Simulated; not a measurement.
# Simulated STM of 2H-CrSTe, 2 layers, 2H stacking, part 3 of 3

What would an STM show on 2H-CrSTe, 2 layers, 2H stacking at several biases?

Plane-wave DFT, r2SCAN-D4, built-in PAW (the session's first sound run).

So far. Step 2 (Relaxing the slab): The lattice constant a goes from 3.365 to 3.264 Å. Step 3 (Band densities for the images): Over the biases and setpoints the corrugation runs from 0.015 to 0.45 Å.

## 4. A changed input

Level of this step: plane-wave DFT, r2SCAN-D4, built-in PAW; Tersoff-Hamann images.

A run with a changed input: it repeats the earlier run that gave the images with kpoints.mp_grid.grid from [24, 24, 1] to [5, 5, 1]; its output block differs too.

The input, input.yaml:

```yaml
crystal:
  lattice:
    - [3.2644948529, 0.0, 0.0]
    - [-1.6322474265, 2.8271354732, 0.0]
    - [0.0, 0.0, 26.5706402225]
  atoms:
    - { symbol: Te, position: [0.3333333333, 0.6666666667, 0.3199019643] }
    - { symbol: Cr, position: [0.0, 0.0, 0.3874319928] }
    - { symbol: S, position: [0.3333333333, 0.6666666667, 0.4378279684] }
    - { symbol: Te, position: [0.0, 0.0, 0.5619643098] }
    - { symbol: Cr, position: [0.3333333333, 0.6666666667, 0.6299714369] }
    - { symbol: S, position: [0.0, 0.0, 0.6800980357] }
kpoints:
  mp_grid: { grid: [5, 5, 1] }
hamiltonian:
  xc: r2scan
  dispersion: d4
scf:
  occupations: { method: fermi_dirac, width: 0.05 }
  convergence: { dr2_threshold: 1.0e-09 }
  n_extra_bands: 13
efield:
  axis: 3
  dipole_correction: true
  ramp_position: 0.97
  ramp_width: 0.06
output:
  band_densities: [{ e_range: [-1.5, 0] }, { e_range: [0, 1.5] }]
  write_potential: true
  write_density: true
  volumetric_format: npy
```

Started as:

```
$ dft run input.yaml --threads 4 --pin off --max-ram 6144MiB --backend cpu --events-out ev --progress --plain --runs-dir out
```

Numbers of over 12 decimals in the logs are rounded to 6 here.

Log:

```text
[...]
Crystal: 6 atoms, lattice volume = 245.225 Å³
Basis set: ecut = 500 eV, 6127 PW (Γ), exchange–correlation on 96×96×800 points (64 copies of the dense FFT grid, shifted against one another)
Bands: 49, of which v1, the nominal top of the filled ones, is band 36 counted from 1 (35 counted from 0)
Symmetry: 6 space group operations
[...]
k-points: 5 of 25 (time reversal used)
[...]
SCF iter   1: F=—  HF=-22568.975508 eV  |F-HF|=—  |Δ(HF+E_count)|=         —  Δρ=1.28e-2  dr2=1.02e0  dr2_τ=5.14e-2  ethr=1.77e-3  p=-0.053 e·Å  D=-3.87e-2 V/Å  ΔV_dip=1.03 eV  dr2_dipole=2.20e-1  V_vac-E_F(+/−)=5.05/4.02 eV  ⟨swp⟩=10.4  Hψ=1239  notcnv=0  defer=7
[...]
SCF iter  19: F=-22568.973181 eV  HF=-22568.973181 eV  |F-HF|=9.09e-11  |Δ(HF+E_count)|=  9.28e-10  Δρ=1.70e-7  dr2=1.75e-10  dr2_τ=2.16e-12  ethr=1.00e-12  p=-0.096 e·Å  D=-7.11e-2 V/Å  ΔV_dip=1.89 eV  dr2_dipole=9.03e-12  V_vac-E_F(+/−)=5.84/3.95 eV  ⟨swp⟩=3.2  Hψ=656  notcnv=0
SCF 1 converged in 19 iterations: F = -22568.973181 eV  dr2 = 1.75e-10
[...]
SCF converged after 19 iterations
[...]
Free energy (F): -22568.973181 eV
[...]
Internal energy: -22568.958993 eV  (E = F + TS)
E sigma→0 (E₀):  -22568.966087 eV
Entropy (-TS):   -0.014187 eV (-2.365 meV/atom)
Fermi energy:    2.963559 eV
Dipole field:    D = -0.071087 V/Å  (p = -0.096336 e·Å, saw-weighted, corrected)
Work function:   Φ+ = 5.8405 eV   Φ− = 3.9517 eV
[...]
--- Band table (eV; the first three rows and the last of 5) ---
  k-point 0: bands = [... 32 lower, 1.8970, 1.8970, 2.8281, 3.0330, 4.8724, 4.8724, 5.2919, 5.2919, ... 9 higher]
  k-point 1: bands = [... 32 lower, 1.3341, 1.6820, 2.2961, 2.6719, 3.8260, 4.1918, 4.4733, 4.5046, ... 9 higher]
  k-point 2: bands = [... 32 lower, 1.4657, 1.7052, 1.8496, 2.1161, 3.3381, 3.4215, 3.7252, 3.7855, ... 9 higher]
  k-point 4: bands = [... 32 lower, 0.6849, 1.1295, 2.0782, 2.4357, 3.0542, 3.3888, 3.7175, 4.0305, ... 9 higher]
--- Band densities, each state counted as filled ---
  window                                       electrons  max residual (eV)  cut levels
  e_range: [-1.5, 0]                            5.680000             3.2e-6           0
  e_range: [0, 1.5]                             7.760000             3.8e-4           0
```

The job ended after 6.9 s (4 threads of AMD EPYC 7R43, shared host; peak memory 1 GiB).

```tsv
quantity	this run	earlier run	difference
work function, upper face (eV)	5.840	5.817	0.023
work function, lower face (eV)	3.952	3.948	0.0033
dipole along the normal (e·Å)	-0.09634	-0.09531	-0.0010
decay constant at -1.5 V (Å⁻¹)	1.377	1.342	0.035
corrugation at -1.5 V, setpoint from 3 Å (Å)	0.4583	0.4075	0.051
decay constant at +1.5 V (Å⁻¹)	1.248	1.274	-0.027
corrugation at +1.5 V, setpoint from 3 Å (Å)	0.2066	0.2345	-0.028
```

What moves beyond 0.01 in its unit (for the dipole 0.5 % and 5e-5 e·Å, for corrugations under 0.1 Å a tenth of their size): corrugation at -1.5 V, setpoint from 3 Å (+0.0508 Å), decay constant at -1.5 V (+0.0348 Å⁻¹), corrugation at +1.5 V, setpoint from 3 Å (-0.0279 Å), decay constant at +1.5 V (-0.0267 Å⁻¹) and work function, upper face (+0.0234 eV), among others.

The change shows in the results, which are not taken further.

## 5. The same run with other settings

Another changed input: it repeats the earlier run that gave the images with efield.dipole_correction from true to false and efield.amplitude to 0.1; its output block differs too.

Changes to input.yaml since step 4:

```diff
@@ -13,3 +13,3 @@
 kpoints:
-  mp_grid: { grid: [5, 5, 1] }
+  mp_grid: { grid: [24, 24, 1] }
 hamiltonian:
@@ -23,5 +23,6 @@
   axis: 3
-  dipole_correction: true
+  dipole_correction: false
   ramp_position: 0.97
   ramp_width: 0.06
+  amplitude: 0.1
 output:
```

Log:

```text
[...]
Crystal: 6 atoms, lattice volume = 245.225 Å³
Basis set: ecut = 500 eV, 6127 PW (Γ), exchange–correlation on 96×96×800 points (64 copies of the dense FFT grid, shifted against one another)
Bands: 49, of which v1, the nominal top of the filled ones, is band 36 counted from 1 (35 counted from 0)
Symmetry: 6 space group operations
[...]
k-points: 61 of 576 (time reversal used)
[...]
SCF iter   1: F=—  HF=-22568.943729 eV  |F-HF|=—  |Δ(HF+E_count)|=         —  Δρ=1.25e-2  dr2=6.31e-1  dr2_τ=5.05e-2  ethr=1.77e-3  p=-0.053 e·Å  V_vac-E_F(+/−)=5.83/3.31 eV  ⟨swp⟩=11.6  Hψ=15974  notcnv=0  defer=79
[...]
SCF iter  19: F=-22568.974171 eV  HF=-22568.974171 eV  |F-HF|=1.46e-10  |Δ(HF+E_count)|=  2.26e-10  Δρ=3.49e-8  dr2=1.14e-11  dr2_τ=9.80e-14  ethr=1.00e-12  p=-0.062 e·Å  V_vac-E_F(+/−)=6.14/3.60 eV  ⟨swp⟩=4.0  Hψ=7835  notcnv=0
SCF 1 converged in 19 iterations: F = -22568.974171 eV  dr2 = 1.14e-11
[...]
SCF converged after 19 iterations
[...]
Free energy (F): -22568.974171 eV
[...]
Internal energy: -22568.960455 eV  (E = F + TS)
E sigma→0 (E₀):  -22568.967313 eV
Entropy (-TS):   -0.013715 eV (-2.286 meV/atom)
Fermi energy:    2.974164 eV
Dipole field:    D = -0.045890 V/Å  (p = -0.062190 e·Å, saw-weighted)
Work function:   not extracted (applied field tilts the vacuum); planar V_es + V_field profile in the machine report
[...]
--- Band table (eV; the first three rows and the last of 61) ---
  k-point 0: bands = [... 32 lower, 1.8868, 1.8868, 2.8404, 3.0271, 4.8830, 4.8830, 5.2764, 5.2764, ... 9 higher]
  k-point 1: bands = [... 32 lower, 1.8545, 1.8700, 2.8271, 3.0175, 4.8305, 4.8778, 5.2181, 5.2712, ... 9 higher]
  k-point 2: bands = [... 32 lower, 1.7549, 1.8242, 2.7749, 2.9853, 4.7025, 4.8536, 5.0719, 5.2472, ... 9 higher]
  k-point 60: bands = [... 32 lower, 0.7004, 1.1284, 2.1435, 2.4605, 2.9233, 3.2338, 3.8455, 4.1137, ... 9 higher]
--- Band densities, each state counted as filled ---
  window                                       electrons  max residual (eV)  cut levels
  e_range: [-1.5, 0]                            5.079861             3.2e-6           0
  e_range: [0, 1.5]                             7.704861             4.6e-4           0
```

The job ended after 63 s (4 threads; peak memory 1.7 GiB; 4.1 min of CPU time).

```tsv
quantity	this run	earlier run	difference
dipole along the normal (e·Å)	-0.06219	-0.09531	0.033
decay constant at -1.5 V (Å⁻¹)	1.361	1.342	0.019
corrugation at -1.5 V, setpoint from 3 Å (Å)	0.4072	0.4075	-2.5e-4
decay constant at +1.5 V (Å⁻¹)	1.294	1.274	0.020
corrugation at +1.5 V, setpoint from 3 Å (Å)	0.2351	0.2345	5.9e-4
```

The applied field differs between the two, so the dipoles differ in any case.

With the dipole correction off, the periodic images add a field of their own to the typed one.

Besides the dipole, what moves beyond 0.01 in its unit (for the dipole 0.5 % and 5e-5 e·Å, for corrugations under 0.1 Å a tenth of their size): decay constant at +1.5 V (+0.0197 Å⁻¹) and decay constant at -1.5 V (+0.0187 Å⁻¹).

These numbers are not those of the isolated slab.

## 6. What came out

| Quantity | Value |
| --- | --- |
| work function | 5.82 eV |
| filled states, sample bias -1 V, setpoint the mean density at 3 Å | corrugation 0.40 Å, highest over S |
| filled states, sample bias -1 V, setpoint the mean density at 5 Å | corrugation 0.063 Å, highest over S |
| filled states, sample bias -1.5 V, setpoint the mean density at 3 Å | corrugation 0.41 Å, highest over S |
| filled states, sample bias -1.5 V, setpoint the mean density at 5 Å | corrugation 0.065 Å, highest over S |
| filled states, sample bias -2.5 V, setpoint the mean density at 3 Å | corrugation 0.45 Å, highest over S |
| filled states, sample bias -2.5 V, setpoint the mean density at 5 Å | corrugation 0.084 Å, highest over S |
| empty states, sample bias +1 V, setpoint the mean density at 3 Å | corrugation 0.24 Å, highest over S |
| empty states, sample bias +1 V, setpoint the mean density at 5 Å | corrugation 0.042 Å, highest over S |
| empty states, sample bias +1.5 V, setpoint the mean density at 3 Å | corrugation 0.23 Å, highest over S |
| empty states, sample bias +1.5 V, setpoint the mean density at 5 Å | corrugation 0.040 Å, highest over S |
| empty states, sample bias +2.5 V, setpoint the mean density at 3 Å | corrugation 0.12 Å, highest over S |
| empty states, sample bias +2.5 V, setpoint the mean density at 5 Å | corrugation 0.015 Å, highest over S |

What this shows: The bright spots lie over S in the filled states and over S in the empty states, with corrugations from 0.015 to 0.45 Å. Between 3 and 5 Å the density falls as exp(−2κz) with κ from 1.17 to 1.42 Å⁻¹, so the current drops by a factor of 10 to 17 per ångström. The Tersoff-Hamann model takes an s-wave tip and leaves out forces between tip and sample. The main runs have no spin polarisation; a magnetic state could lie lower and would change these results. Spin-orbit coupling is left out, which matters for the bands of elements this heavy.

[Logs are printed without paths, hosts, clocks, repeated set-up lines and the standing remarks that a program may print on its own settings, such as how far it seeks lower states.]

[Hosts, paths, dates, database ids (printed as entryN), source tags and the programs' standing remarks are cut or masked in the printed files.]
